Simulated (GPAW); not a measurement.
# Work function of 1T-GeSe2 monolayer at several levels, part 2 of 2

Wanted: work functions and dipole of 1T-GeSe2 monolayer, with the cost of each level.

GPAW 26.7.0; GPAW, PAW setups; layer in a repeated cell with vacuum, relaxation of atoms and in-plane cell (the session's first sound run).

So far, upper work function (eV): step 3 (plane waves, PBE) 5.61; step 4 (LDA) 5.88; step 5 (GPAW, PAW setups) 5.97; step 6 (RPBE) 5.50.

### Step 7. OptPBE vdW: xc = "optPBE-vdW"

Level of this step: GPAW, PAW setups; slab in vacuum (GPAW).

The same geometry under optPBE-vdW, to see how far the functional moves the levels against the vacuum (the van der Waals functionals take revPBE setups).

run.py

```python
import json
import numpy as np
from ase import Atoms
from gpaw import GPAW, PW

slab = Atoms(
    ['Se', 'Ge', 'Se'],
    positions=[
        [1.81220, 1.04628, 9.00000],
        [-0.00000, 0.00000, 10.51730],
        [0.00000, 2.09255, 12.03460]],
    cell=[[3.62441, -0.0, 0.0], [-1.8122, 3.13883, 0.0], [0.0, 0.0, 21.0346]],
    pbc=[True, True, False])

slab.calc = GPAW(mode=PW(400), xc='optPBE-vdW', kpts={'size': (12, 12, 1), 'gamma': True},
                 occupations={'name': 'fermi-dirac', 'width': 0.05}, nbands='200%',
                 convergence={'density': 1e-05}, maxiter=200,
                 poissonsolver={'dipolelayer': 'xy'},
                 symmetry={'tolerance': 1e-3}, txt='slab.txt')
result = {}
energy = slab.get_potential_energy()
fermi = slab.calc.get_fermi_level()
v = slab.calc.get_electrostatic_potential().mean((0, 1)) - fermi
n = slab.calc.get_pseudo_density().mean((0, 1))
L = slab.cell[2, 2]
z = np.arange(len(v)) * L / len(v)
low, high = slab.positions[:, 2].min(), slab.positions[:, 2].max()
below, above = np.interp([low - 6.8, high + 6.8], z, v)
slopes = [np.interp(x, z, np.gradient(v, z)) for x in (low - 6.8, high + 6.8)]
eps = np.array([[slab.calc.get_eigenvalues(k, s) for k in range(len(slab.calc.get_ibz_k_points()))]
                for s in range(slab.calc.get_number_of_spins())]) - fermi
top, bottom = eps[eps < 0].max(), eps[eps > 0].min()
dipole = slab.get_dipole_moment()[2]
print(f'energy {energy:.4f} eV, Fermi level {fermi:.4f} eV, dipole {dipole:.5f} e A')
print(f'potential 6.8 A off the faces, from the Fermi level: lower {below:.4f} eV, upper {above:.4f} eV')
print(f'slope of the potential there: lower {slopes[0]:.5f}, upper {slopes[1]:.5f} eV/A')
print(f'nearest levels on the mesh: {top:.4f} and {bottom:.4f} eV')
print('magnetic moment', round(slab.get_magnetic_moment(), 3))
result.update(energy=energy, fermi=fermi, dipole=dipole, below=below, above=above, slopes=slopes, edges=[top, bottom],
              z=z.tolist(), v=v.tolist(), n=n.tolist(), positions=slab.positions.tolist(),
              forces=slab.get_forces(apply_constraint=False).tolist(), moments=slab.get_magnetic_moments().tolist())
json.dump(result, open('result.json', 'w'))
```

Started as:

```
> OMP_NUM_THREADS=1 OPENBLAS_NUM_THREADS=1 python run.py
```

What it wrote:

```text
energy -46.6830 eV, Fermi level -2.5606 eV, dipole 0.00081 e A
potential 6.8 A off the faces, from the Fermi level: lower 5.8135 eV, upper 5.8135 eV
slope of the potential there: lower -0.00011, upper 0.00011 eV/A
nearest levels on the mesh: -0.0513 and 0.0841 eV
magnetic moment 0.0
```

Run time: 27 s. Hardware: 1 thread of AMD EPYC 7B13 (Zen 3), shared host; peak memory 0.37 GiB.

This step gave:

| Quantity | Value |
| --- | --- |
| dipole along the normal | 8.05e-4 e·Å |
| levels nearest the Fermi level on the mesh | -0.05130, 0.08408 eV from the Fermi level |
| upper work function | 5.814 eV |
| lower work function | 5.814 eV |

Electrostatic potential energy of an electron (without an applied field's), less the Fermi level, planar mean against z:

z (Å), electrostatic potential energy of an electron (without an applied field's), less the Fermi level, planar mean (eV) and a bar from the least value:
```
      0.0        5.8 ##############################
      0.5        5.8 ##############################
      1.0        5.8 ##############################
      1.5        5.8 ##############################
      2.0        5.8 ##############################
      2.5        5.8 ##############################
      3.0        5.8 ##############################
      3.5        5.8 ##############################
      4.0        5.8 ##############################
      4.5        5.8 ##############################
      5.0        5.8 ##############################
      5.5        5.8 ##############################
      6.0        5.8 ##############################
      6.5        5.8 ##############################
      7.0        5.7 ##############################
      7.5        5.2 #############################
      8.0        3.3 ###########################
      8.5       -4.0 #################
      9.0      -16.0 
      9.5       -6.4 #############
     10.0       -5.7 ##############
     10.5      -13.3 ####
     11.0       -6.2 #############
     11.5       -5.8 ##############
     12.0      -15.9 
     12.5       -4.9 ###############
     13.0        3.1 ##########################
     13.5        5.2 #############################
     14.0        5.7 ##############################
     14.5        5.8 ##############################
     15.0        5.8 ##############################
     15.5        5.8 ##############################
     16.0        5.8 ##############################
     16.5        5.8 ##############################
     17.0        5.8 ##############################
     17.5        5.8 ##############################
     18.0        5.8 ##############################
     18.5        5.8 ##############################
     19.0        5.8 ##############################
     19.5        5.8 ##############################
     20.0        5.8 ##############################
     20.5        5.8 ##############################
```

The upper face's work function is 5.814 eV, against 5.608 eV in the first plane-wave PBE run at this geometry.

### Step 8. Self-consistent run: xc = "revPBE"

The same geometry under revPBE, to see how far the functional moves the levels against the vacuum.

run.py, as its differences from that of step 7:

```diff
@@ -14,3 +14,3 @@
 
-slab.calc = GPAW(mode=PW(400), xc='optPBE-vdW', kpts={'size': (12, 12, 1), 'gamma': True},
+slab.calc = GPAW(mode=PW(400), xc='revPBE', kpts={'size': (12, 12, 1), 'gamma': True},
                  occupations={'name': 'fermi-dirac', 'width': 0.05}, nbands='200%',
```

What it wrote:

```text
energy -11.0598 eV, Fermi level -2.3052 eV, dipole 0.00081 e A
potential 6.8 A off the faces, from the Fermi level: lower 5.5018 eV, upper 5.5018 eV
slope of the potential there: lower -0.00011, upper 0.00011 eV/A
nearest levels on the mesh: -0.0408 and 0.1020 eV
magnetic moment 0.0
```

The job ended after 17 s (1 thread; peak memory 0.21 GiB).

This step gave:

| Item | Value |
| --- | --- |
| levels nearest the Fermi level on the mesh | -0.04084, 0.1020 eV from the Fermi level |
| upper work function | 5.502 eV |
| lower work function | 5.502 eV |

Table of electrostatic potential energy of an electron (without an applied field's), less the Fermi level, planar mean by z:

```csv
z (Å),"electrostatic potential energy of an electron (without an applied field's), less the Fermi level, planar mean (eV)"
0.0,5.50
0.5,5.50
1.0,5.50
1.5,5.50
2.0,5.50
2.5,5.50
3.0,5.50
3.5,5.50
4.0,5.50
4.5,5.50
5.0,5.50
5.5,5.50
6.0,5.49
6.5,5.47
7.0,5.38
7.5,4.97
8.0,3.14
8.5,-4.13
9.0,-16.1
9.5,-6.49
10.0,-5.74
10.5,-13.3
11.0,-6.27
11.5,-5.87
12.0,-16.0
12.5,-5.04
13.0,2.90
13.5,4.91
14.0,5.36
14.5,5.47
15.0,5.49
15.5,5.50
16.0,5.50
16.5,5.50
17.0,5.50
17.5,5.50
18.0,5.50
18.5,5.50
19.0,5.50
19.5,5.50
20.0,5.50
20.5,5.50
```

The upper face's work function is 5.502 eV, against 5.608 eV in the first plane-wave PBE run at this geometry.

### Step 9. Real-space grid: mode = "fd"

A real-space grid is a second complete basis, so it checks the plane-wave result.

run.py, as its differences from that of step 8:

```diff
@@ -3,3 +3,3 @@
 from ase import Atoms
-from gpaw import GPAW, PW
+from gpaw import GPAW
 
@@ -14,3 +14,3 @@
 
-slab.calc = GPAW(mode=PW(400), xc='revPBE', kpts={'size': (12, 12, 1), 'gamma': True},
+slab.calc = GPAW(mode='fd', h=0.18, xc='PBE', kpts={'size': (12, 12, 1), 'gamma': True},
                  occupations={'name': 'fermi-dirac', 'width': 0.05}, nbands='200%',
```

What it wrote:

```text
energy -11.8042 eV, Fermi level -5.6077 eV, dipole -0.00000 e A
potential 6.8 A off the faces, from the Fermi level: lower 5.6077 eV, upper 5.6077 eV
slope of the potential there: lower -0.00000, upper 0.00000 eV/A
nearest levels on the mesh: -0.0446 and 0.0727 eV
magnetic moment 0.0
```

The job ended after 48 s (1 thread; peak memory 0.37 GiB).

Numbers from this step:

```
dipole along the normal                    : -1.02e-7 e·Å
levels nearest the Fermi level on the mesh : -0.04456, 0.07266 eV from the Fermi level
upper work function                        : 5.608 eV
lower work function                        : 5.608 eV
```

Electrostatic potential energy of an electron (without an applied field's), less the Fermi level, planar mean against z:

```csv
z (Å),"electrostatic potential energy of an electron (without an applied field's), less the Fermi level, planar mean (eV)"
0.0,5.61
0.5,5.61
1.0,5.61
1.5,5.61
2.0,5.61
2.5,5.61
3.0,5.61
3.5,5.61
4.0,5.61
4.5,5.61
5.0,5.61
5.5,5.61
6.0,5.60
6.5,5.58
7.0,5.48
7.5,5.07
8.0,3.23
8.5,-4.04
9.0,-16.0
9.5,-6.36
10.0,-5.65
10.5,-13.3
11.0,-6.15
11.5,-5.78
12.0,-15.9
12.5,-4.92
13.0,2.98
13.5,5.01
14.0,5.47
14.5,5.58
15.0,5.60
15.5,5.61
16.0,5.61
16.5,5.61
17.0,5.61
17.5,5.61
18.0,5.61
18.5,5.61
19.0,5.61
19.5,5.61
20.0,5.61
20.5,5.61
```

The upper face's work function is 5.608 eV, against 5.608 eV in the first plane-wave PBE run at this geometry.

### Step 10. Atomic orbitals: mode = "lcao"

Atom-centred orbitals end a few angstrom from the surface, which tests how much the density's tail matters.

run.py, as its differences from that of step 9:

```diff
@@ -14,4 +14,4 @@
 
-slab.calc = GPAW(mode='fd', h=0.18, xc='PBE', kpts={'size': (12, 12, 1), 'gamma': True},
-                 occupations={'name': 'fermi-dirac', 'width': 0.05}, nbands='200%',
+slab.calc = GPAW(mode='lcao', basis='dzp', h=0.18, xc='PBE', kpts={'size': (12, 12, 1), 'gamma': True},
+                 occupations={'name': 'fermi-dirac', 'width': 0.05}, nbands='120%',
                  convergence={'density': 1e-05}, maxiter=200,
```

What it wrote:

```text
energy -11.2068 eV, Fermi level -5.3769 eV, dipole -0.00000 e A
potential 6.8 A off the faces, from the Fermi level: lower 5.3769 eV, upper 5.3769 eV
slope of the potential there: lower -0.00000, upper 0.00000 eV/A
nearest levels on the mesh: -0.0237 and 0.1119 eV
magnetic moment 0.0
```

Wall time 29 s (1 thread); peak memory 0.22 GiB.

Numbers from this step:

| Item | Value |
| --- | --- |
| dipole along the normal | -5.58e-8 e·Å |
| levels nearest the Fermi level on the mesh | -0.02366, 0.1119 eV from the Fermi level |
| upper work function | 5.377 eV |
| lower work function | 5.377 eV |

The upper face's work function is 5.377 eV, against 5.608 eV in the first plane-wave PBE run at this geometry.

### Step 11. Cost and result by level

Times are for 1 thread of AMD EPYC 7B13 (Zen 3), shared host. The runs compared:

```csv
no.,run,upper work function (eV),time,memory (GiB)
1,pw,5.608,18 s,0.21
2,LDA,5.885,20 s,0.2
3,vdW DF2,5.971,28 s,0.37
4,RPBE,5.498,18 s,0.2
5,optPBE vdW,5.814,27 s,0.37
6,revPBE,5.502,17 s,0.21
7,fd,5.608,48 s,0.37
8,lcao,5.377,29 s,0.22
```

### Step 12. Side by side

Results and costs are gathered.

This step: comparison of work functions, dipole and cost (GPAW 26.7.0).

Ladder, by row:

```csv
step,code,"work function, upper (eV)","work function, lower (eV)",dipole (e Å),wall time (s),peak memory (GiB),threads
pw,GPAW,5.608,5.608,8.08e-4,17.62,0.21,1
LDA,GPAW,5.885,5.885,8.18e-4,19.52,0.2,1
vdW-DF2,GPAW,5.971,5.971,8.05e-4,27.54,0.37,1
RPBE,GPAW,5.498,5.498,8.04e-4,17.6,0.2,1
optPBE-vdW,GPAW,5.814,5.814,8.05e-4,26.51,0.37,1
revPBE,GPAW,5.502,5.502,8.05e-4,17.3,0.21,1
fd,GPAW,5.608,5.608,-1.02e-7,48.22,0.37,1
lcao,GPAW,5.377,5.377,-5.58e-8,28.86,0.22,1
```

### Step 13. Results

| Quantity | Value |
| --- | --- |
| work function, both faces | 5.61 eV |
| dipole along the normal | 8.1e-4 e Å, near the numerical noise |

With plane waves and PBE the work function is 5.61 eV on the upper face and 5.61 eV on the lower. Over the sound runs of the table the upper face's work function spans 5.377 (lcao) to 5.971 eV (vdW-DF2). Atomic orbitals miss the plane-wave value by -0.23 eV, since they describe the tail of the density in the vacuum poorly. The starting lattice was a guess from atomic radii; the relaxation moved it by 10 %. The small printed dipole stands for a step of -13 meV from the lower to the upper face, and the probes find 3.9e-10 meV; values this small are near the numerical noise of both. The layer's cell and atoms come from the relaxation; spin-orbit coupling and temperature are left out.

[Logs are printed without paths, hosts, clocks, repeated set-up lines and the standing remarks that a program may print on its own settings, such as how far it seeks lower states.]

[Hosts, paths, dates, database ids (printed as entryN), source tags and the programs' standing remarks are cut or masked in the printed files.]
